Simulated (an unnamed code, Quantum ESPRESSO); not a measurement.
# TaRu (Pm-3m): electron–phonon coupling with Quantum ESPRESSO

Wanted: phonons, linewidths and couplings of TaRu (Pm-3m) from a second program. The first relaxation steps of the session are not shown, so no cell shown is the starting entry, unless a step says so.

Program: the unnamed code and Quantum ESPRESSO 7.5. Level of theory: DFT PBEsol, scalar-relativistic, plane waves, PAW, in the first sound run; inputs show where later runs differ. Results are calculated unless marked as measured.

### 1. The cell after earlier relaxation steps

It takes space group Pm-3m (No. 221, cubic). The conventional cell has a = 3.140 Å, b = 3.140 Å, c = 3.140 Å, α = 90.00°, β = 90.00°, γ = 90.00°. Nearest to Ta lie 8 Ru at 2.72 Å. Nearest to Ru lie 8 Ta at 2.72 Å. Farther neighbours are not listed.

### 2. Relaxation

The structure is brought to rest under this functional. Earlier relaxation steps are not shown.

Contents of input.yaml:

```yaml
crystal:
  lattice:
    - [3.1395377516, 0.0, 0.0]
    - [0.0, 3.1395377516, 0.0]
    - [0.0, 0.0, 3.1395377516]
  atoms:
    - { symbol: Ta, position: [0.5, 0.5, 0.5] }
    - { symbol: Ru, position: [0.0, 0.0, 0.0] }
kpoints:
  mp_grid: { grid: [10, 10, 10] }
hamiltonian:
  xc: pbesol
scf:
  occupations: { method: gaussian, width: 0.1 }
output:
  forces: true
  stress: true
  eigenvalues: true
relax:
  adjacent_minimum: "off"
  f_tol: 0.005
  max_steps: 80
  cell: { stress_tol: 0.05 }
```

Started as:

```
$ dft run input.yaml --threads 4 --pin off --max-ram 8192MiB --backend cpu --events-out ev --progress --plain --runs-dir out
```

Numbers of over 12 decimals in the logs are rounded to 6 here.

What it wrote:

```text
[the first part of the log is left out]
  E_xc         = -407.159288
  E_vxc        = -443.394693  (∫ρ·V_xc dr)
  E_paw        = -11672.260560  (= ΣΔE_a)
  E_vpaw       = -338.044563  (= ΣTr[D̂ρ^β])
  E_aug_tail   = -0.000063  (compensation charges beyond the density's cutoff)
  E_ewald      = -3529.767365
  E_core_change = 0.466942  (= ΣΔE_core)
  E_smearing   = -0.015902  (= −TS)
  E_closure    = -0.000000  (closes the sum)
  Σ components = -15623.525549   (vs F -15623.525549, Δ=0.00e0)
--- Forces (eV/Å), atoms counted from 1 ---
  atom   1  Ta     0.00000000     0.00000000     0.00000000
  atom   2  Ru     0.00000000     0.00000000    -0.00000000
  max |Σ_I F_I| component: 4.21e-29 eV/Å
--- Stress (GPa, compression-positive) ---
       -0.000150       0.000000       0.000000
        0.000000      -0.000150      -0.000000
        0.000000      -0.000000      -0.000150
  P = ⅓ Tr σ = -0.0001 GPa (-0.001 kbar)
--- Band table (eV; the first three rows and the last of 56) ---
  k-point 0: bands = ["-51.1119", "-46.4720", "-21.1188", "-21.1188", "-21.1188", "-12.8269", "-12.8269", "-12.8269", "12.9979", "15.8587", "15.8587", "19.5714", "19.5714", "19.5714", "23.0746", "23.0746", "26.2929", "26.2929", "26.2929"]
  k-point 1: bands = ["-51.1108", "-46.4710", "-21.1290", "-21.1167", "-21.1167", "-12.8643", "-12.8272", "-12.8272", "13.2285", "15.9736", "16.0378", "19.5515", "19.5515", "19.6477", "22.8016", "23.1706", "25.5425", "25.5425", "26.1284"]
  k-point 2: bands = ["-51.1080", "-46.4685", "-21.1558", "-21.1113", "-21.1113", "-12.9610", "-12.8279", "-12.8279", "13.8846", "16.3125", "16.5124", "19.5153", "19.5153", "19.8633", "22.0730", "23.3976", "24.2463", "24.2463", "25.6895"]
  k-point 55: bands = ["-51.0841", "-46.4307", "-21.2071", "-21.2071", "-21.2071", "-13.1382", "-13.1382", "-13.1382", "18.1747", "18.1747", "18.1747", "18.9604", "18.9604", "18.9604", "21.7657", "21.7657", "26.5006", "26.5006", "29.2559"]
--- Relaxed structure (3 steps of the walk, 2 accepted, 1 SCFs on fresh bases) ---
  F+E_penalty+E_count = -15623.52554944 eV   max|allowed force component| = 2.104e-29 eV/Å   (the final SCF, on the basis selected at the relaxed cell)
  cell:  # Å, volume = 30.9620 Å³
    - [3.140098, 0, 0]
    - [0, 3.140098, 0.0]
    - [0, 0.0, 3.140098]
  atoms:
    - { symbol: Ta, position: [0.500000, 0.500000, 0.500000] }
    - { symbol: Ru, position: [0, 0, 0] }
```

The job ended after 4.3 s (4 threads of Arm Neoverse N1, shared host; peak memory 0.34 GiB).

Little changed from the start: no atom moved by 0.005 Å and no cell edge by 0.1 %.

Numbers from this step:

```
pressure          : -1.50e-4 GPa
volume per atom   : 15.48 Å³
metallic on mesh  : yes
gap on the k-mesh : 0 eV
```

The largest force is now zero by symmetry and the largest stress component 1.5e-4 GPa.

### 3. Ground state with pw.x

ph.x needs a tightly converged ground state on the same k mesh; the cell is that of the step before.

This step: DFT PBEsol, scalar-relativistic, plane waves, GBRV ultrasoft pseudopotentials (Quantum ESPRESSO 7.5).

Contents of pw.in:

```
&control
   calculation = 'scf'
   prefix = 'x'
   outdir = './tmp'
   pseudo_dir = './pseudo'
   tprnfor = .true.
   tstress = .true.
/
&system
   ibrav = 1
   celldm(1) = 5.93392553
   nat = 2
   ntyp = 2
   ecutwfc = 45.0
   ecutrho = 360.0
   occupations = 'smearing'
   smearing = 'mv'
   degauss = 0.01469973
   nbnd = 24
/
&electrons
   conv_thr = 1.0d-11
   mixing_beta = 0.5
/
ATOMIC_SPECIES
 Ta    180.9479  Ta.upf
 Ru    101.0700  Ru.upf
ATOMIC_POSITIONS crystal
 Ta     0.500000000   0.500000000   0.500000000
 Ru     0.000000000   0.000000000   0.000000000
K_POINTS automatic
 6 6 6 0 0 0
```

Started as:

```
$ OMP_NUM_THREADS=1 mpirun -n 4 pw.x -nk 4 -in pw.in > pw.x.log
```

What it wrote:

```text
Program PWSCF v.7.5

     This program is part of the open-source Quantum ESPRESSO suite
     for quantum simulation of materials; please cite
         "P. Giannozzi et al., J. Phys.:Condens. Matter 21 395502 (2009);
         "P. Giannozzi et al., J. Phys.:Condens. Matter 29 465901 (2017);
         "P. Giannozzi et al., J. Chem. Phys. 152 154105 (2020);
     in publications or presentations arising from this work. More details at

     G-vector sticks info
     --------------------
     sticks:   dense  smooth     PW     G-vecs:    dense   smooth      PW
     Sum        1005     505    161                24111     8409    1551

     Using Slab Decomposition

     bravais-lattice index     =            1
     lattice parameter (alat)  =       5.9339  a.u.
     unit-cell volume          =     208.9423 (a.u.)^3
     number of atoms/cell      =            2
     number of atomic types    =            2
     number of electrons       =        29.00
     number of Kohn-Sham states=           24
     kinetic-energy cutoff     =      45.0000  Ry
     charge density cutoff     =     360.0000  Ry
     scf convergence threshold =      1.0E-11
     mixing beta               =       0.5000
     number of iterations used =            8  plain     mixing
     Exchange-correlation= SLA  PW   PSX  PSC
                           (   1   4  10   8   0   0   0)

     celldm(1)=   5.933926  celldm(2)=   0.000000  celldm(3)=   0.000000
     celldm(4)=   0.000000  celldm(5)=   0.000000  celldm(6)=   0.000000

     crystal axes: (cart. coord. in units of alat)
               a(1) = (   1.000000   0.000000   0.000000 )
               a(2) = (   0.000000   1.000000   0.000000 )
               a(3) = (   0.000000   0.000000   1.000000 )

     reciprocal axes: (cart. coord. in units 2 pi/alat)
               b(1) = (  1.000000  0.000000  0.000000 )
               b(2) = (  0.000000  1.000000  0.000000 )
               b(3) = (  0.000000  0.000000  1.000000 )

     PseudoPot. # 1 for Ta read from file:
     ./pseudo/Ta.upf
     Pseudo is Ultrasoft + core correction, Zval = 13.0
     Using radial grid of  921 points,  7 beta functions with:
                l(1) =   0
                l(2) =   0
                l(3) =   1
                l(4) =   1
                l(5) =   2
                l(6) =   2
                l(7) =   3
     Q(r) pseudized with  6 coefficients,  rinner =    1.300   1.300   1.300
                                                       1.300   1.300   1.300
                                                       1.300

     PseudoPot. # 2 for Ru read from file:
     ./pseudo/Ru.upf
     Pseudo is Ultrasoft + core correction, Zval = 16.0
     Using radial grid of  967 points,  6 beta functions with:
                l(1) =   0
                l(2) =   0
                l(3) =   1
                l(4) =   1
                l(5) =   2
                l(6) =   2
     Q(r) pseudized with  8 coefficients,  rinner =    1.300   1.300   1.300
                                                       1.300   1.300

     atomic species   valence    mass     pseudopotential
     Ta               13.00   180.94790     Ta( 1.00)
     Ru               16.00   101.07000     Ru( 1.00)

     48 Sym. Ops., with inversion, found

   Cartesian axes

     site n.     atom                  positions (alat units)
         1        Ta     tau(   1) = (   0.5000000   0.5000000   0.5000000  )
         2        Ru     tau(   2) = (   0.0000000   0.0000000   0.0000000  )

     number of k points=    20  Marzari-Vanderbilt smearing, width (Ry)=  0.0147
                       cart. coord. in units 2pi/alat
        k(    1) = (   0.0000000   0.0000000   0.0000000), wk =   0.0092593
        k(    2) = (   0.0000000   0.0000000   0.1666667), wk =   0.0555556
        k(    3) = (   0.0000000   0.0000000   0.3333333), wk =   0.0555556
        k(    4) = (   0.0000000   0.0000000  -0.5000000), wk =   0.0277778
        k(    5) = (   0.0000000   0.1666667   0.1666667), wk =   0.1111111
        k(    6) = (   0.0000000   0.1666667   0.3333333), wk =   0.2222222
        k(    7) = (   0.0000000   0.1666667  -0.5000000), wk =   0.1111111
        k(    8) = (   0.0000000   0.3333333   0.3333333), wk =   0.1111111
        k(    9) = (   0.0000000   0.3333333  -0.5000000), wk =   0.1111111
        k(   10) = (   0.0000000  -0.5000000  -0.5000000), wk =   0.0277778
        k(   11) = (   0.1666667   0.1666667   0.1666667), wk =   0.0740741
        k(   12) = (   0.1666667   0.1666667   0.3333333), wk =   0.2222222
        k(   13) = (   0.1666667   0.1666667  -0.5000000), wk =   0.1111111
        k(   14) = (   0.1666667   0.3333333   0.3333333), wk =   0.2222222
        k(   15) = (   0.1666667   0.3333333  -0.5000000), wk =   0.2222222
        k(   16) = (   0.1666667  -0.5000000  -0.5000000), wk =   0.0555556
        k(   17) = (   0.3333333   0.3333333   0.3333333), wk =   0.0740741
        k(   18) = (   0.3333333   0.3333333  -0.5000000), wk =   0.1111111
        k(   19) = (   0.3333333  -0.5000000  -0.5000000), wk =   0.0555556
        k(   20) = (  -0.5000000  -0.5000000  -0.5000000), wk =   0.0092593

     Dense  grid:    24111 G-vectors     FFT dimensions: (  36,  36,  36)

     Smooth grid:     8409 G-vectors     FFT dimensions: (  25,  25,  25)

     Initial potential from superposition of free atoms

     starting charge      27.9990, renormalised to      29.0000

     negative rho (up, down):  1.712E-01 0.000E+00
     Starting wfcs are   26 randomized atomic wfcs

     Self-consistent Calculation

     iteration #  1     ecut=    45.00 Ry     beta= 0.50
     Davidson diagonalization with overlap
     ethr =  1.00E-02,  avg # of iterations =  4.3

     negative rho (up, down):  1.716E-01 0.000E+00

     total energy              =    -335.67024573 Ry
     estimated scf accuracy    <       1.04191604 Ry

     iteration #  2     ecut=    45.00 Ry     beta= 0.50
     Davidson diagonalization with overlap
     ethr =  3.59E-03,  avg # of iterations =  2.1

     negative rho (up, down):  1.710E-01 0.000E+00

     total energy              =    -335.66191091 Ry
     estimated scf accuracy    <       2.69817438 Ry

     iteration #  3     ecut=    45.00 Ry     beta= 0.50
     Davidson diagonalization with overlap
     ethr =  3.59E-03,  avg # of iterations =  1.9

     negative rho (up, down):  1.723E-01 0.000E+00

     total energy              =    -336.02437972 Ry
     estimated scf accuracy    <       0.09322842 Ry

     iteration #  4     ecut=    45.00 Ry     beta= 0.50
     Davidson diagonalization with overlap
     ethr =  3.21E-04,  avg # of iterations =  1.6

     negative rho (up, down):  1.729E-01 0.000E+00

     total energy              =    -336.03696738 Ry
     estimated scf accuracy    <       0.00889225 Ry

     iteration #  5     ecut=    45.00 Ry     beta= 0.50
     Davidson diagonalization with overlap
     ethr =  3.07E-05,  avg # of iterations =  3.0

     negative rho (up, down):  1.734E-01 0.000E+00

     total energy              =    -336.03845760 Ry
     estimated scf accuracy    <       0.00277074 Ry

     iteration #  6     ecut=    45.00 Ry     beta= 0.50
     Davidson diagonalization with overlap
     ethr =  9.55E-06,  avg # of iterations =  1.4

     negative rho (up, down):  1.734E-01 0.000E+00

     total energy              =    -336.03874120 Ry
     estimated scf accuracy    <       0.00000191 Ry

     iteration #  7     ecut=    45.00 Ry     beta= 0.50
     Davidson diagonalization with overlap
     ethr =  6.59E-09,  avg # of iterations =  3.7

     negative rho (up, down):  1.734E-01 0.000E+00

     total energy              =    -336.03874257 Ry
     estimated scf accuracy    <       0.00000144 Ry

     iteration #  8     ecut=    45.00 Ry     beta= 0.50
     Davidson diagonalization with overlap
     ethr =  4.97E-09,  avg # of iterations =  1.8

     negative rho (up, down):  1.734E-01 0.000E+00

     total energy              =    -336.03874280 Ry
     estimated scf accuracy    <       0.00000034 Ry

     iteration #  9     ecut=    45.00 Ry     beta= 0.50
     Davidson diagonalization with overlap
     ethr =  1.17E-09,  avg # of iterations =  1.2

     negative rho (up, down):  1.734E-01 0.000E+00

     total energy              =    -336.03874284 Ry
     estimated scf accuracy    <          1.4E-09 Ry

     iteration # 10     ecut=    45.00 Ry     beta= 0.50
     Davidson diagonalization with overlap
     ethr =  4.87E-12,  avg # of iterations =  2.6

     negative rho (up, down):  1.734E-01 0.000E+00

     total energy              =    -336.03874284 Ry
     estimated scf accuracy    <          7.1E-10 Ry

     iteration # 11     ecut=    45.00 Ry     beta= 0.50
     Davidson diagonalization with overlap
     ethr =  2.45E-12,  avg # of iterations =  1.0

     negative rho (up, down):  1.734E-01 0.000E+00

     total energy              =    -336.03874284 Ry
     estimated scf accuracy    <          3.2E-11 Ry

     iteration # 12     ecut=    45.00 Ry     beta= 0.50
     Davidson diagonalization with overlap
     ethr =  1.09E-13,  avg # of iterations =  2.1

     negative rho (up, down):  1.734E-01 0.000E+00

     End of self-consistent calculation

          k = 0.0000 0.0000 0.0000 (  1045 PWs)   bands (ev):

   -51.0549 -46.4385 -21.0566 -21.0566 -21.0566 -12.7649 -12.7649 -12.7649
    13.0804  15.9518  15.9518  19.6638  19.6638  19.6638  23.1698  23.1698
    26.3920  26.3920  26.3920  30.3151  30.3151  30.3151  37.0356  37.0356

          k = 0.0000 0.0000 0.1667 (  1065 PWs)   bands (ev):

   -51.0521 -46.4361 -21.0834 -21.0512 -21.0512 -12.8622 -12.7656 -12.7656
    13.7068  16.2672  16.4228  19.6169  19.6169  19.8685  22.4492  23.4110
    24.7738  24.7738  25.9571  28.6891  32.5897  32.5897  37.2984  38.1021

          k = 0.0000 0.0000 0.3333 (  1081 PWs)   bands (ev):

   -51.0466 -46.4311 -21.1364 -21.0402 -21.0402 -13.0516 -12.7672 -12.7672
    15.3092  17.1569  17.3155  19.6073  19.6073  20.3661  20.8410  22.8707
    22.8707  23.5217  25.0301  26.7831  36.3766  36.3766  37.7223  38.0829

          k = 0.0000 0.0000-0.5000 (  1044 PWs)   bands (ev):

   -51.0437 -46.4286 -21.1626 -21.0347 -21.0347 -13.1438 -12.7673 -12.7673
    16.7671  17.3042  18.0510  19.6242  19.6735  19.6735  20.6898  22.0847
    22.0847  23.0036  24.5053  26.7214  36.4906  37.1005  37.9024  39.2429

          k = 0.0000 0.1667 0.1667 (  1065 PWs)   bands (ev):

   -51.0495 -46.4332 -21.0874 -21.0733 -21.0463 -12.8745 -12.8376 -12.7639
    14.2569  16.5697  16.8515  19.1654  19.4723  20.2702  22.5860  23.2185
    23.4496  23.6885  26.3946  29.8549  31.4359  33.6609  37.4203  37.9536

          k = 0.0000 0.1667 0.3333 (  1063 PWs)   bands (ev):

   -51.0443 -46.4275 -21.1390 -21.0737 -21.0364 -13.0343 -12.8425 -12.7604
[...]
k = 0.0000 0.1667-0.5000 (  1080 PWs)   bands (ev):

[...]
k = 0.0000 0.3333 0.3333 (  1057 PWs)   bands (ev):

[...]
k = 0.0000 0.3333-0.5000 (  1078 PWs)   bands (ev):

[...]
k = 0.0000-0.5000-0.5000 (  1056 PWs)   bands (ev):

[...]
k = 0.1667 0.1667 0.1667 (  1081 PWs)   bands (ev):

[...]
k = 0.1667 0.1667 0.3333 (  1060 PWs)   bands (ev):

[...]
k = 0.1667 0.1667-0.5000 (  1064 PWs)   bands (ev):

[...]
k = 0.1667 0.3333 0.3333 (  1060 PWs)   bands (ev):

[...]
k = 0.1667 0.3333-0.5000 (  1058 PWs)   bands (ev):

[...]
k = 0.1667-0.5000-0.5000 (  1048 PWs)   bands (ev):

[...]
k = 0.3333 0.3333 0.3333 (  1057 PWs)   bands (ev):

[...]
k = 0.3333 0.3333-0.5000 (  1052 PWs)   bands (ev):

[...]
17.2582  17.5787  18.2108  18.5168  19.0870  19.7783  22.0872  22.4180
    24.7689  25.9720  29.2915  29.4575  31.5787  32.3030  34.2391  35.1789

          k = 0.3333-0.5000-0.5000 (  1056 PWs)   bands (ev):

   -51.0295 -46.4013 -21.1535 -21.1535 -21.1140 -13.0676 -13.0676 -12.9909
    17.5610  17.9748  17.9765  17.9765  19.9390  19.9390  21.8240  22.1701
    25.4544  26.5535  30.1756  30.4413  30.4413  30.4794  34.6634  35.3909

          k =-0.5000-0.5000-0.5000 (  1064 PWs)   bands (ev):

   -51.0275 -46.3976 -21.1444 -21.1444 -21.1444 -13.0754 -13.0754 -13.0754
    18.2627  18.2627  18.2627  19.0559  19.0559  19.0559  21.8454  21.8454
    26.6031  26.6031  29.3311  30.1328  31.8327  31.8327  31.8327  35.1549

     the Fermi energy is    22.1012 ev

!    total energy              =    -336.03874284 Ry
     estimated scf accuracy    <          3.8E-13 Ry
     smearing contrib. (-TS)   =      -0.00118139 Ry
     internal energy E=F+TS    =    -336.03756145 Ry

     The total energy is F=E-TS. E is the sum of the following terms:
     one-electron contribution =     -53.98681681 Ry
     hartree contribution      =      45.22925808 Ry
     xc contribution           =     -67.84688638 Ry
     ewald contribution        =    -259.43311633 Ry

     convergence has been achieved in  12 iterations

     negative rho (up, down):  1.734E-01 0.000E+00

     Forces acting on atoms (cartesian axes, Ry/au):

     atom    1 type  1   force =     0.00000000    0.00000000    0.00000000
     atom    2 type  2   force =     0.00000000    0.00000000    0.00000000

     Total force =     0.000000     Total SCF correction =     0.000000

     Computing stress (Cartesian axis) and pressure

     negative rho (up, down):  1.734E-01 0.000E+00
          total   stress  (Ry/bohr**3)                   (kbar)     P=       -8.61
  -0.00005856   0.00000000   0.00000000           -8.61        0.00        0.00
   0.00000000  -0.00005856   0.00000000            0.00       -8.61        0.00
   0.00000000   0.00000000  -0.00005856            0.00        0.00       -8.61

     Writing all to output data dir ./tmp/x.save/ :
     XML data file, charge density, pseudopotentials, collected wavefunctions

   JOB DONE.
```

Numbers from this step:

```
pressure : -0.8610 GPa
```

With these potentials, mesh and smearing the cell is at -0.86 GPa.

(Continued in part 2 of 4.)

[Logs are printed without paths, hosts, clocks, repeated set-up lines and the standing remarks that a program may print on its own settings, such as how far it seeks lower states.]

[Hosts, paths, dates, database ids (printed as entryN), source tags and the programs' standing remarks are cut or masked in the printed files.]
